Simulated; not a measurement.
**Mo2CO2 monolayer: from the cell to its phonons**

Aim: the phonons of Mo2CO2 monolayer at a cell relaxed beforehand at this level. After the zone centre comes a 4×4×1 q mesh on a 20×20×1 k mesh.

Program: an electronic-structure code. Level of theory: DFT PBE, scalar-relativistic, plane waves, PAW; PAW set soft_1. Results are calculated unless marked as measured.

### 1. Set-up

The cell holds 5 atoms: 1 C, 2 Mo and 2 O. Its edges and angles: a = 3.093 Å, b = 3.093 Å, c = 32.600 Å, α = 90.0°, β = 90.0°, γ = 120.0°. Vacuum lies along c.

### 2. Zone-centre response

The cell comes from relaxations at this level that are not shown. The zone centre comes first: it holds the modes that light can see, as far as symmetry allows. No field response is asked, since the mesh shows no gap.

input.yaml

```yaml
crystal:
  lattice:
    - [3.0933938177, 0.0, 0.0]
    - [-1.5466969089, 2.67895763, 0.0]
    - [0.0, 0.0, 32.6]
  atoms:
    - { symbol: C, position: [0.0, 0.0, 0.3067484663] }
    - { symbol: Mo, position: [0.3333333333, 0.6666666667, 0.3409941963] }
    - { symbol: Mo, position: [0.6666666667, 0.3333333333, 0.2725027363] }
    - { symbol: O, position: [0.6666666667, 0.3333333333, 0.3752807339] }
    - { symbol: O, position: [0.3333333333, 0.6666666667, 0.2382161987] }
  periodic: [true, true, false]
kpoints:
  mp_grid: { grid: [18, 18, 1] }
hamiltonian:
  xc: pbe
  pseudopotentials: { kind: paw, paw: { folder: soft_1 } }
scf:
  occupations: { method: methfessel_paxton, width: 0.2 }
output:
  eigenvalues: true
phonons:
  method: dfpt
```

On the command line:

```sh
$ dft run input.yaml --threads 4 --pin off --max-ram 16384MiB --backend cpu --events-out ev --progress --plain --runs-dir out
```

Numbers of over 12 decimals in the logs are rounded to 6 here.

What it wrote:

```text
Warning: crystal.symmetry: narrowed to the stabiliser of the run's FFT grids — unitary ops 12 → 6. A phonons.method: dfpt run fills in the rows of the dynamical matrix that it does not solve by its symmetry operations, which is exact only for operations that map its FFT grids onto themselves: filled in by any other, the frequencies could depend on the order in which like atoms are typed, or, by more than the grids' own error, on where the crystal sits among the grids' points. Excluded: 6 operations. The run can therefore solve more perturbations, solve them on more k-points, or both, and cost more. [rest of the remark cut]
Engine: dft, aarch64-unknown-linux-gnu
Pseudopotentials: kind: paw
Pseudopotential: C, paw, valence charge 4, recommended cutoff 420 eV (normal), soft_1/C.paw
Pseudopotential: Mo, paw, valence charge 14, recommended cutoff 420 eV (normal), soft_1/Mo.paw
Pseudopotential: O, paw, valence charge 6, recommended cutoff 420 eV (normal), soft_1/O.paw
Functional definition: PBE
  parameter kappa = 0.804
  parameter beta = 0.066725
  exchange = pbe_x(kappa = kappa, mu = beta*pi^2/3)
  correlation = pbe_c(beta = beta)
Crystal: 5 atoms, lattice volume = 270.159 Å³
Basis set: ecut = 420 eV, 5257 PW (Γ), exchange–correlation on 48×48×450 points (8 copies of the dense FFT grid, shifted against one another)
Bands: 27, of which v1, the nominal top of the filled ones, is band 22 counted from 1 (21 counted from 0)
Symmetry: 12 space group operations
k-points: 91 of 324 (irreducible under 2 space group operations, time reversal used)
Non-local potential: C, projectors of the file, l = 0: 2, l = 1: 2, l = 2: 1
Non-local potential: Mo, projectors of the file, l = 0: 3, l = 1: 2, l = 2: 2, l = 3: 1
Non-local potential: O, projectors of the file, l = 0: 2, l = 1: 2, l = 2: 1
PAW form: soft (Blöchl's): semilocal exchange-correlation on the pseudo side does not see the compensation charge
PAW one-centre angular grid: C, 110 points (default); XC on 64 Gauss nodes
PAW one-centre angular grid: Mo, 590 points (default); XC on 64 Gauss nodes
PAW one-centre angular grid: O, 110 points (default); XC on 64 Gauss nodes
Initial density: superposition of atomic densities (neutral atoms: chi_scale 0, normalization atom)
Initial wavefunctions: pseudopotential atomic-orbital guess
Functional: x = pbe(κ = 0.804, μ = 0.219515), c = pbe(β = 0.066725)
SCF iter   1: F=—  HF=-11307.326590 eV  |F-HF|=—  |Δ(HF+E_count)|=         —  Δρ=1.07e-1  dr2=3.91e1  ethr=3.10e-3  ⟨swp⟩=11.9  Hψ=18642  notcnv=0
preconditioner: auto → LDOS  [metal: Δε(μ)=0.080 eV  Ē_g=10.936 eV  σ=0.200 eV  W_gap=0.32  n_scr=20 (ndim 8)  ℏωp=12.0 eV  f_vac=0.768  D(μ)=1.40/eV (n_scr^D=10)  β→1.0]
SCF iter   2: F=—  HF=-11309.439907 eV  |F-HF|=—  |Δ(HF+E_count)|=    2.11e0  S|Δr|=    0.00e0  Δρ=1.82e-1  dr2=1.14e2  ethr=3.10e-3  ⟨swp⟩=6.2  Hψ=10495  notcnv=0  defer=11  recentre
SCF iter   3: F=—  HF=-11298.521582 eV  |F-HF|=—  |Δ(HF+E_count)|=    1.09e1  S|Δr|=    0.00e0  Δρ=3.56e-2  dr2=5.03e0  ethr=3.10e-3  ⟨swp⟩=5.6  Hψ=9762  notcnv=0
SCF iter   4: F=—  HF=-11297.526081 eV  |F-HF|=—  |Δ(HF+E_count)|=   9.96e-1  S|Δr|=    0.00e0  Δρ=1.06e-2  dr2=3.97e-1  ethr=3.10e-3  ⟨swp⟩=3.7  Hψ=6522  notcnv=0
SCF iter   5: F=—  HF=-11297.476639 eV  |F-HF|=—  |Δ(HF+E_count)|=   4.94e-2  S|Δr|=    0.00e0  Δρ=3.07e-3  dr2=6.33e-2  ethr=9.02e-4  ⟨swp⟩=2.8  Hψ=5159  notcnv=0
SCF iter   6: F=—  HF=-11297.465783 eV  |F-HF|=—  |Δ(HF+E_count)|=   1.09e-2  S|Δr|=    0.00e0  Δρ=1.50e-3  dr2=8.42e-3  ethr=1.44e-4  ⟨swp⟩=3.6  Hψ=5084  notcnv=0
SCF iter   7: F=—  HF=-11297.464376 eV  |F-HF|=—  |Δ(HF+E_count)|=   1.41e-3  S|Δr|=    0.00e0  Δρ=1.08e-4  dr2=4.17e-5  ethr=1.91e-5  ⟨swp⟩=3.7  Hψ=5845  notcnv=0
SCF iter   8: F=—  HF=-11297.464398 eV  |F-HF|=—  |Δ(HF+E_count)|=   2.17e-5  S|Δr|=    0.00e0  Δρ=4.18e-5  dr2=3.41e-6  ethr=9.49e-8  ⟨swp⟩=4.2  Hψ=6865  notcnv=0
SCF iter   9: F=—  HF=-11297.464392 eV  |F-HF|=—  |Δ(HF+E_count)|=   5.76e-6  S|Δr|=    0.00e0  Δρ=8.21e-6  dr2=8.34e-8  ethr=7.76e-9  ⟨swp⟩=3.5  Hψ=6105  notcnv=0
SCF iter  10: F=—  HF=-11297.464393 eV  |F-HF|=—  |Δ(HF+E_count)|=   6.84e-7  S|Δr|=    0.00e0  Δρ=2.18e-6  dr2=1.23e-8  ethr=1.90e-10  ⟨swp⟩=4.0  Hψ=6608  notcnv=0
SCF iter  11: F=—  HF=-11297.464393 eV  |F-HF|=—  |Δ(HF+E_count)|=   3.19e-8  S|Δr|=    0.00e0  Δρ=3.79e-7  dr2=2.60e-10  ethr=2.79e-11  ⟨swp⟩=3.1  Hψ=4941  notcnv=0
SCF iter  12: F=—  HF=-11297.464393 eV  |F-HF|=—  |Δ(HF+E_count)|=   1.63e-9  S|Δr|=    0.00e0  Δρ=9.08e-8  dr2=1.65e-11  ethr=1.00e-12  ⟨swp⟩=4.1  Hψ=6825  notcnv=0
SCF iter  13: F=-11297.464393 eV  HF=-11297.464393 eV  |F-HF|=1.64e-11  |Δ(HF+E_count)|=  2.96e-10  S|Δr|=    0.00e0  Δρ=2.25e-8  dr2=9.27e-13  ethr=1.00e-12  ⟨swp⟩=15.8  Hψ=21729  notcnv=0
SCF 1 converged in 13 iterations: F = -11297.464393 eV  dr2 = 9.27e-13
  greatest PAW one-centre occupation: 0.999 electrons in one spin orbital (limit 2), on the Mo atom at site 2 (counted from 0), in its partial waves of l = 0
DFPT response loops at Γ: preconditioner auto → none (partly filled bands, converged f_vac=0.778); β = 0.50; Broyden in place of MSR1
SCF converged after 13 iterations
Stability not checked: this state was not tested for a lower state beside it, because cold or Methfessel-Paxton smearing, or corrected tetrahedra, fill the levels in a way that the test cannot read (fill_not_monotonic; see scf.lower_state_search)
Free energy (F): -11297.464393 eV
Harris-Foulkes:  -11297.464393 eV  (|F-HF|=1.64e-11)
Internal energy: -11297.469297 eV  (E = F + TS)
E sigma→0 (E₀):  -11297.465619 eV
Entropy (-TS):   0.004904 eV (0.981 meV/atom)
Fermi energy:    -6.341270 eV
Step filling:    the computed levels leave a gap of 0.0380 eV = 0.2 smearing widths at the electron count; against every level under it full and every level over it empty, smearing changes F+E_penalty+E_count by +2.772 meV and its σ→0 estimate by +1.546 meV
--- Per-component energies (eV) ---
  E_band       = -1162.786746
  E_kinetic    = 1265.561515
  E_local      = -137220.386987  (includes V_loc(G=0)·N_el)
  E_nonlocal   = 421.372007
  E_hartree    = 67729.902941
  E_xc         = -542.543282
  E_vxc        = -679.948752  (∫ρ·V_xc dr)
  E_paw        = -6845.869351  (= ΣΔE_a)
  E_vpaw       = -409.192113  (= ΣTr[D̂ρ^β])
  E_aug_tail   = 0.001640  (compensation charges beyond the density's cutoff)
  E_ewald      = 63894.492221
  E_smearing   = 0.004904  (= −TS)
  E_closure    = 0.000000  (closes the sum)
  Σ components = -11297.464393   (vs F -11297.464393, Δ=0.00e0)
--- Band table (eV; the first three rows and the last of 91) ---
  k-point 0: bands = [... 18 lower, -8.6395, -8.6395, -8.5585, -8.5585, -6.8900, -6.0146, -6.0146, -4.4443, ... 1 higher]
  k-point 1: bands = [... 18 lower, -9.0959, -8.6139, -8.2085, -8.1014, -6.8868, -5.9758, -5.9391, -4.4089, ... 1 higher]
  k-point 2: bands = [... 18 lower, -9.5307, -8.5610, -8.0945, -7.6708, -6.7476, -5.8354, -5.7886, -4.4754, ... 1 higher]
  k-point 90: bands = [... 18 lower, -10.2364, -9.7637, -7.5497, -6.7851, -5.9288, -5.0758, -4.7302, -4.3811, ... 1 higher]
--- Phonons (Γ-DFPT): 10 representative perturbations + reference, on 91 of 324 k-points (Σ response iterations 64) ---
  ASR residual: 6.762e-5 → 0.000e0 eV/Å²; symmetrization residual: 9.253e-6 eV/Å²
  The last average, over the group as it would stand without the narrowing to the FFT grids, took up to 1.364e-6 eV/Å² of the zone centre's force constants
  ASR residual per site (eV/Å²): 5.31e-6 6.67e-5 6.76e-5 1.67e-5 1.93e-5
  Γ frequencies (cm⁻¹): 0.00 0.00 0.00 157.78 157.78 267.85 301.28 301.28 336.10 336.10 516.12 530.16 623.07 732.42 732.42
  non-analytic LO–TO correction: not included (Born effective charges unavailable; polar crystals: no LO–TO splitting at Γ)
```

Run time: 5.9 min. Hardware: 4 threads of Arm Neoverse V1, shared host; peak memory 2.3 GiB; 23 min of CPU time.

This run has no spin polarisation, although Mo can carry a moment.

Numbers from this step:

```yaml
gap_on_the_k_mesh: 0 eV
sum_rule_residual_before_enforcement: 6.76e-5 eV/Å²
point_group: -3m
area_per_atom: 1.657 Å²
highest_optical_mode_at_the_zone_centre_no_lo_to_term: 732.4 cm⁻¹
lowest_optical_zone_centre_mode: 157.8 cm⁻¹
```

Patterns of degenerate modes are one choice out of their space. Modes at Γ, with each element's share of the kinetic energy:

```tsv
mode	frequency (cm⁻¹)	symmetry	C %	Mo %	O %
1	0.0	acoustic	5	81	14
2	0.0	acoustic	5	81	14
3	0.0	acoustic	5	81	14
4	157.8	Eg	0	97	3
5	157.8	Eg	0	97	3
6	267.9	A1g	0	86	14
7	301.3	Eu	0	15	85
8	301.3	Eu	0	15	85
9	336.1	Eg	0	3	97
10	336.1	Eg	0	3	97
11	516.1	A2u	6	18	76
12	530.2	A1g	0	14	86
13	623.1	A2u	88	1	10
14	732.4	Eu	95	4	1
15	732.4	Eu	95	4	1
```

Displacements in mode 5 (157.8 cm⁻¹), the largest set to 1:
```
C1   0.00  0.00  0.00
Mo2 -1.00  0.12  0.00
Mo3  1.00 -0.12  0.00
O4  -0.41  0.05  0.00
O5   0.41 -0.05  0.00
```

Displacements in mode 10 (336.1 cm⁻¹), the largest set to 1:
```
C1   0.00  0.00  0.00
Mo2  0.07  0.01  0.00
Mo3 -0.07 -0.01  0.00
O4  -1.00 -0.11  0.00
O5   1.00  0.11  0.00
```

Before it was imposed, the acoustic sum rule was missed by 6.8e-5 eV/Å². Small misses are needed for a sound result but don't prove that mesh and cutoff are converged. The lowest optical mode is real, 158 cm⁻¹.

### 3. Response at finite wavevector

Stability and thermal properties need the whole zone. Linear response on a 4×4×1 q mesh gives force constants as far as a supercell of that size would.

Edit input.yaml of step 2 so:

```diff
@@ -13,3 +13,3 @@
 kpoints:
-  mp_grid: { grid: [18, 18, 1] }
+  mp_grid: { grid: [20, 20, 1] }
 hamiltonian:
@@ -23 +23,10 @@
   method: dfpt
+  qmesh: [4, 4, 1]
+  temperatures: { t_max: 1000, t_step: 50 }
+  qpath:
+    path:
+      - [0.0, 0.0, 0.0]
+      - [0.5, 0.0, 0.0]
+      - [0.33333333, 0.33333333, 0.0]
+      - [0.0, 0.0, 0.0]
+    npoints: 10
```

What it wrote:

```text
[...]
Crystal: 5 atoms, lattice volume = 270.159 Å³
Basis set: ecut = 420 eV, 5257 PW (Γ), exchange–correlation on 48×48×450 points (8 copies of the dense FFT grid, shifted against one another)
Bands: 27, of which v1, the nominal top of the filled ones, is band 22 counted from 1 (21 counted from 0)
Symmetry: 12 space group operations
k-points: 44 of 400 (irreducible under 6 space group operations, time reversal used)
[...]
SCF iter   1: F=—  HF=-11307.328360 eV  |F-HF|=—  |Δ(HF+E_count)|=         —  Δρ=1.07e-1  dr2=3.91e1  ethr=3.10e-3  ⟨swp⟩=11.8  Hψ=8913  notcnv=0
[...]
SCF iter  16: F=-11297.463694 eV  HF=-11297.463694 eV  |F-HF|=5.64e-11  |Δ(HF+E_count)|=  8.19e-11  S|Δr|=    0.00e0  Δρ=1.21e-8  dr2=2.47e-13  ethr=1.00e-12  ⟨swp⟩=15.2  Hψ=10370  notcnv=0
SCF 1 converged in 16 iterations: F = -11297.463694 eV  dr2 = 2.47e-13
[...]
phonons: the bands overlap, so this run is a metal and interpolates without the dipole-dipole term. If the crystal is really an insulator or semiconductor, its LO-TO splitting is missing
NSCF: frozen V_eff on 44 k-points
[...]
DFPT response loops at q = (0, 0, 0) (fractional): preconditioner auto → none (partly filled bands, converged f_vac=0.778); β = 0.50; Broyden in place of MSR1
[...]
SCF converged after 16 iterations
[...]
Free energy (F): -11297.463694 eV
[...]
Internal energy: -11297.465212 eV  (E = F + TS)
E sigma→0 (E₀):  -11297.464074 eV
Entropy (-TS):   0.001518 eV (0.304 meV/atom)
Fermi energy:    -6.341152 eV
[...]
--- Band table (eV; the first three rows and the last of 44) ---
  k-point 0: bands = [... 18 lower, -8.6391, -8.6391, -8.5582, -8.5582, -6.8898, -6.0142, -6.0142, -4.4440, ... 1 higher]
  k-point 1: bands = [... 18 lower, -9.0480, -8.6232, -8.2347, -8.1487, -6.8898, -5.9832, -5.9517, -4.4087, ... 1 higher]
  k-point 2: bands = [... 18 lower, -9.4509, -8.5586, -8.0995, -7.7487, -6.7919, -5.8733, -5.8190, -4.4632, ... 1 higher]
  k-point 43: bands = [... 18 lower, -10.4381, -10.1452, -7.0590, -6.7172, -6.7131, -4.8866, -4.8014, -4.2189, ... 1 higher]
--- Phonons (Γ-DFPT): 10 representative perturbations + reference (Σ response iterations 55) ---
  ASR residual: 2.966e-5 → 0.000e0 eV/Å²; symmetrization residual: 7.480e-6 eV/Å²
[...]
ASR residual per site (eV/Å²): 2.49e-5 2.97e-5 2.94e-5 4.60e-6 5.06e-6
[...]
--- Phonons (arbitrary-q DFPT): 4 irreducible q on the 4×4×1 mesh ---
  q = [0.0000, 0.0000, 0.0000] (star 1, of the zone-centre solve; hermiticity 5.58e-7, symmetrization 5.02e-11, taken by the last average 3.80e-8): 0.00 0.00 0.00 149.60 149.60 267.35 300.79 300.79 329.78 329.78 515.88 529.28 622.33 732.28 732.28
  q = [0.0000, 0.2500, 0.0000] (star 6, 15 solved perturbations on 210 of 400 k-point pairs; hermiticity 3.97e-7, symmetrization 1.60e-10, taken by the last average 6.03e-8): -60.71 35.39 86.69 121.91 141.66 226.62 310.89 314.87 337.92 373.59 489.73 500.98 627.72 733.64 734.35
[...]
q = [0.2500, 0.2500, 0.0000] (star 6, 10 solved perturbations in 3050 linear systems a pass and spin channel, the states on 400 of 400 k-point pairs; hermiticity 3.66e-7, symmetrization 9.90e-11, taken by the last average 8.51e-8): -143.16 -89.85 82.90 125.42 162.40 251.65 303.49 350.73 365.45 370.76 470.51 474.75 614.13 728.36 742.43
  sum rule: each row above includes the acoustic sum rule's correction from the zone centre's row sums; it moved no ω² by more than (0.75 cm⁻¹)²
  mesh force constants: q→R imaginary residual 5.29e-18; ASR residual 2.966e-5 → 0.000e0 eV/Å²; symmetrization residual 1.421e-14 eV/Å²
  interpolated dispersion: 31 rows × 15 modes
  density of states and harmonic sums: on the 24×24×1 q-mesh, interpolated from the force constants of a 4×4×1 supercell (no non-analytic term)
  largest difference from the sums on the solved wave vectors: F 1.46e-2 eV, S 2.05e-5 and C_V 5.86e-6 eV/K
  zero-point energy: 0.311806 eV/cell   skipped modes (ω ≤ 0): 99, of them read as no rigid motion or as one in doubt: 96 (1.615e0 modes/cell left out, lowest -143.16 cm⁻¹)   left out of the sums: 1.08e-1 of the cell's modes: C_V's classical limit lies that fraction below 3 k_B per atom; for a crystal, a wire or a layer, F and S can be off by more, and a phonons.interpolated_qmesh denser along its periods is the remedy for the sampling
```

It took 46 min on 4 threads; peak memory 5.5 GiB.

Numbers from this step:

| Property | Result |
| --- | --- |
| sum-rule residual before enforcement | 2.97e-5 eV/Å² |
| lowest frequency on the path | -143.9 cm⁻¹ |
| highest frequency on the path or at a solved wavevector | 742.4 cm⁻¹ |
| highest optical mode at the zone centre (no LO-TO term) | 732.3 cm⁻¹ |
| lowest optical zone-centre mode | 149.6 cm⁻¹ |
| lowest mode on the q mesh (acoustic modes at Γ apart) | -143.2 cm⁻¹ |

Frequencies (cm⁻¹) solved at each irreducible wavevector; negative means imaginary. Frequencies by wavevector, by row:

```tsv
q in reciprocal lattice units	star	mode 1	mode 2	mode 3	mode 4	mode 13	mode 14	mode 15
0 0 0	1	0	0	0	149.6	622.3	732.3	732.3
0 0.25 0	6	-60.7	35.4	86.7	121.9	627.7	733.6	734.4
0 -0.5 0	3	-131.7	-97.4	61.3	119.7	626.7	722.9	729.7
0.25 0.25 0	6	-143.2	-89.8	82.9	125.4	614.1	728.4	742.4
```

Interpolated from a 4×4×1 q mesh. Phonon branches along the path, in cm⁻¹:

```tsv
point	branch 1	branch 2	branch 3	branch 4	branch 12	branch 13	branch 14	branch 15
Γ	0	0	0	150	529	622	732	732
halfway	-61	35	87	122	501	628	734	734
M	-132	-97	61	120	481	627	723	730
halfway	-133	-108	75	131	472	615	728	737
K	-115	-68	-68	159	466	603	737	737
halfway	-110	58	76	120	492	626	731	739
Γ	0	0	0	150	529	622	732	732
```

Tetrahedra on a 24×24×1 mesh, mean over bins of 10 cm-1. Interpolated from a 4×4×1 q mesh. Phonon density of states against wavenumber; read off at these points:

```tsv
wavenumber (cm⁻¹)	phonon density of states (1/cm⁻¹/cell)
-145	0.00517
-125	0.0167
-95	0.0195
-75	0.00962
-45	0.00564
-25	0.00394
-5	0.00345
25	0.00361
45	0.00716
75	0.0405
95	0.00476
115	0.0363
145	0.0611
165	0.0143
195	0
215	0
235	0.0285
265	0.0051
285	0
315	0.0457
335	0.0553
365	0.0356
375	0.0717
385	0.0123
405	0
435	0
455	0
475	0.0690
485	0.0462
505	0.0196
525	0.00317
555	0
575	0
605	0.00797
625	0.0736
645	0
675	0
695	0
725	0.0553
735	0.127
745	0.0179
```

(Part 1 of 2 ends here.)

[Logs are printed without paths, hosts, clocks, repeated set-up lines and the standing remarks that a program may print on its own settings, such as how far it seeks lower states.]

[Hosts, paths, dates, database ids (printed as entryN), source tags and the programs' standing remarks are cut or masked in the printed files.]
